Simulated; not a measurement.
# Lattice dynamics of RbVF3 (Pm-3m)

Aim: the vibrations of RbVF3 (Pm-3m), their spectra, and whether the structure is stable.

Calculated with an electronic-structure code; DFT PBEsol, scalar-relativistic, plane waves, PAW; PAW set soft_1.

### Step 1. The starting structure

The structure is cubic, space group Pm-3m (No. 221). The conventional cell has a = 4.182 Å, b = 4.182 Å, c = 4.182 Å, α = 90.00°, β = 90.00°, γ = 90.00°. Nearest to Rb lie 12 F at 2.96 Å. Nearest to V lie 6 F at 2.09 Å. F has 2 V at 2.09 Å and 4 Rb at 2.96 Å nearest. Farther neighbours and most contacts between anions are not listed.

### Step 2. A magnetic order at the starting cell, 5 atoms

Phonons depend on the magnetic state, so simple orders are compared first, at the starting cell. This run starts ferromagnetic.

Input file input.yaml:

```yaml
crystal:
  lattice:
    - [4.182, 0.0, 0.0]
    - [0.0, 4.182, 0.0]
    - [0.0, 0.0, 4.182]
  atoms:
    - { symbol: Rb, position: [0.0, 0.0, 0.0] }
    - { symbol: V, position: [0.5, 0.5, 0.5], spin: 2.0 }
    - { symbol: F, position: [0.5, 0.5, 0.0] }
    - { symbol: F, position: [0.0, 0.5, 0.5] }
    - { symbol: F, position: [0.5, 0.0, 0.5] }
kpoints:
  mp_grid: { grid: [8, 8, 8] }
hamiltonian:
  xc: pbesol
  pseudopotentials: { kind: paw, paw: { folder: soft_1 }, xc_functional: pbe }
scf:
  occupations: { method: gaussian, width: 0.05 }
  max_iter: 100
output:
  forces: true
  stress: true
  eigenvalues: true
  populations: true
magnetization:
  spin_polarized: true
```

Command:

```
dft run input.yaml --threads 4 --pin off --max-ram 10240MiB --backend cpu --events-out ev --progress --plain --runs-dir out
```

Numbers of over 12 decimals in the logs are rounded to 6 here.

What it wrote:

```text
Engine: dft, aarch64-unknown-linux-gnu
Pseudopotentials: kind: paw
Pseudopotential: Rb, paw, valence charge 9, recommended cutoff 420 eV (normal), soft_1/Rb.paw
Pseudopotential: V, paw, valence charge 13, recommended cutoff 420 eV (normal), soft_1/V.paw
Pseudopotential: F, paw, valence charge 7, recommended cutoff 420 eV (normal), soft_1/F.paw
[...]
k-point 34 ↓: bands = [... 18 lower, 3.3882, 3.3882, 12.1845, 12.1845, 12.1845, 13.3288, 13.3288, 13.6435, ... 2 higher]
--- Löwdin populations: 5 sites ---
  site symbol       q [e]    m [muB]
     0     Rb      8.1481     0.0050
     1      V     11.8611     2.9109
     2      F      7.6103     0.0206
     3      F      7.6103     0.0206
     4      F      7.6103     0.0206
  spilling = 0.003720 (of n_electrons = 43.000000)
[key lines of the parts left out:]
SCF converged after 10 iterations
Magnetization: 3.0000 μB (23.0000 up, 20.0000 down)
Free energy (F): -8508.161866 eV
Fermi energy:    9.614940 eV
P = ⅓ Tr σ = -1.6389 GPa (-16.389 kbar)
```

Elapsed: 4.6 s, on 4 threads of Arm Neoverse V1, shared host; peak memory 0.44 GiB; 14 s of CPU time.

Numbers from this step:

```yaml
magnetization: 3 μB
absolute_magnetization: 3.057 μB
site_moments: 0.004724, 2.218, 0.02758, 0.02758, 0.02758 μB
pressure: -1.639 GPa
gap_on_the_k_mesh: 0.5703 eV
volume_per_atom: 14.63 Å³
gap_by_spin: 0.5703, 7.349 eV
direct_gap_on_mesh: 0.9217 eV
```

At this level the gap is 0.57 eV on the k-mesh of the self-consistent run, which can miss the band edges. The cell carries a net spin moment of 3.00 μB and an absolute one of 3.06 μB.

### Step 3. A magnetic order at the starting cell, 10 atoms

Phonons depend on the magnetic state, so simple orders are compared first, at the starting cell. This run starts antiferromagnetic, q = (0.5, 0.5, 0.5).

System of this step: RbVF3 (Pm-3m). It takes space group Pm-3m (No. 221, cubic). Conventional cell: a = 4.182 Å, b = 4.182 Å, c = 4.182 Å, α = 90.00°, β = 90.00°, γ = 90.00°. Nearest to Rb lie 12 F at 2.96 Å. Nearest to V lie 6 F at 2.09 Å. Nearest to F lie 2 V at 2.09 Å and 4 Rb at 2.96 Å. Farther neighbours and most contacts between anions are not listed.

input.yaml, the sections that differ from step 2:

```yaml
crystal:
  lattice:
    - [4.182, 4.182, 0.0]
    - [4.182, 0.0, 4.182]
    - [4.182, 0.0, -4.182]
  atoms:
    - { symbol: Rb, position: [0.0, 0.0, 0.0] }
    - { symbol: Rb, position: [0.0, 0.5, 0.5] }
    - { symbol: V, position: [0.5, 0.25, 0.75], spin: 2.0 }
    - { symbol: V, position: [0.5, 0.75, 0.25], spin: -2.0 }
    - { symbol: F, position: [0.5, 0.0, 0.0] }
    - { symbol: F, position: [0.5, 0.5, 0.5] }
    - { symbol: F, position: [0.5, 0.0, 0.5] }
    - { symbol: F, position: [0.5, 0.5, 0.0] }
    - { symbol: F, position: [0.0, 0.5, 0.0] }
    - { symbol: F, position: [0.0, 0.0, 0.5] }
# kpoints, hamiltonian, scf, output, magnetization: as in step 2
```

What it wrote:

```text
[...]
Crystal: 10 atoms, lattice volume = 146.279 Å³
Basis set: ecut = 420 eV, 2837 PW (Γ), exchange–correlation on 80×80×80 points (8 copies of the dense FFT grid, shifted against one another)
Bands: 55, of which v1, the nominal top of the filled ones, is band 43 counted from 1 (42 counted from 0)
Symmetry: 48 space group operations
[...]
site symbol       q [e]    m [muB]
     0     Rb      8.1471     0.0000
     1     Rb      8.1471     0.0000
     2      V     11.8734     2.8706
     3      V     11.8734    -2.8706
     4      F      7.6067     0.0000
     5      F      7.6067     0.0000
     6      F      7.6067     0.0000
     7      F      7.6067     0.0000
     8      F      7.6067     0.0000
     9      F      7.6067     0.0000
  spilling = 0.003710 (of n_electrons = 86.000000)
[key lines of the parts left out:]
SCF converged after 10 iterations
Magnetization: 0.0000 μB (43.0000 up, 43.0000 down)
Free energy (F): -17016.467441 eV
Fermi energy:    9.636326 eV
P = ⅓ Tr σ = -2.3234 GPa (-23.234 kbar)
```

Wall time 8.9 s (4 threads); peak memory 0.71 GiB.

At this level the gap is 1.53 eV on the k-mesh of the self-consistent run, which can miss the band edges. The cell carries a net spin moment of 0.00 μB and an absolute one of 5.89 μB, so the moments cancel.

### Step 4. A magnetic order at the starting cell, 10 atoms (run 2)

Phonons depend on the magnetic state, so simple orders are compared first, at the starting cell. This run starts antiferromagnetic, q = (0, 0, 0.5).

input.yaml, the sections that differ from step 3:

```yaml
crystal:
  lattice:
    - [4.182, 0.0, 0.0]
    - [0.0, 4.182, 0.0]
    - [0.0, 0.0, 8.364]
  atoms:
    - { symbol: Rb, position: [0.0, 0.0, 0.0] }
    - { symbol: Rb, position: [0.0, 0.0, 0.5] }
    - { symbol: V, position: [0.5, 0.5, 0.25], spin: 2.0 }
    - { symbol: V, position: [0.5, 0.5, 0.75], spin: -2.0 }
    - { symbol: F, position: [0.5, 0.5, 0.0] }
    - { symbol: F, position: [0.5, 0.5, 0.5] }
    - { symbol: F, position: [0.0, 0.5, 0.25] }
    - { symbol: F, position: [0.0, 0.5, 0.75] }
    - { symbol: F, position: [0.5, 0.0, 0.25] }
    - { symbol: F, position: [0.5, 0.0, 0.75] }
kpoints:
  mp_grid: { grid: [8, 8, 4] }
# hamiltonian, scf, output, magnetization: as in step 3
```

What it wrote:

```text
[...]
Crystal: 10 atoms, lattice volume = 146.279 Å³
Basis set: ecut = 420 eV, 2787 PW (Γ), exchange–correlation on 60×60×120 points (8 copies of the dense FFT grid, shifted against one another)
Bands: 55, of which v1, the nominal top of the filled ones, is band 43 counted from 1 (42 counted from 0)
Symmetry: 16 space group operations
[...]
site symbol       q [e]    m [muB]
     0     Rb      8.1477    -0.0000
     1     Rb      8.1477    -0.0000
     2      V     11.8652     2.8960
     3      V     11.8652    -2.8960
     4      F      7.6068    -0.0000
     5      F      7.6068    -0.0000
     6      F      7.6102     0.0207
     7      F      7.6102    -0.0207
     8      F      7.6102     0.0207
     9      F      7.6102    -0.0207
  spilling = 0.003717 (of n_electrons = 86.000000)
[key lines of the parts left out:]
SCF converged after 11 iterations
Magnetization: 0.0000 μB (43.0000 up, 43.0000 down)
Free energy (F): -17016.372027 eV
Fermi energy:    9.615336 eV
P = ⅓ Tr σ = -1.8738 GPa (-18.738 kbar)
```

Wall time 14 s (4 threads); peak memory 0.82 GiB; 55 s of CPU time.

The cell carries a net spin moment of 0.00 μB and an absolute one of 6.03 μB, so the moments cancel.

### Step 5. The orders compared

An antiferromagnetic start is carried into the relaxation if it ends more than 3 meV per atom below the ferromagnetic start.

Numbers from this step:

* start carried on: antiferromagnetic, q = (0.5, 0.5, 0.5)

Orders, by row:

| starting order | atoms | energy from the first start (meV/atom) | largest moment (μB) | gap on mesh (eV) | net moment of the cell (μB) | order kept |
| --- | --- | --- | --- | --- | --- | --- |
| ferromagnetic | 5 | 0 | 2.22 | 0.57 | 3 | yes |
| antiferromagnetic, q = (0.5, 0.5, 0.5) | 10 | -14.4 | 2.19 | 1.53 | 0 | yes |
| antiferromagnetic, q = (0, 0, 0.5) | 10 | -4.8 | 2.21 | 0.6 | 0 | yes |

The start carried on is the antiferromagnetic, q = (0.5, 0.5, 0.5) one.

(Part 1 of 3 ends here.)

[Logs are printed without paths, hosts, clocks, repeated set-up lines and the standing remarks that a program may print on its own settings, such as how far it seeks lower states.]

[Hosts, paths, dates, database ids (printed as entryN), source tags and the programs' standing remarks are cut or masked in the printed files.]
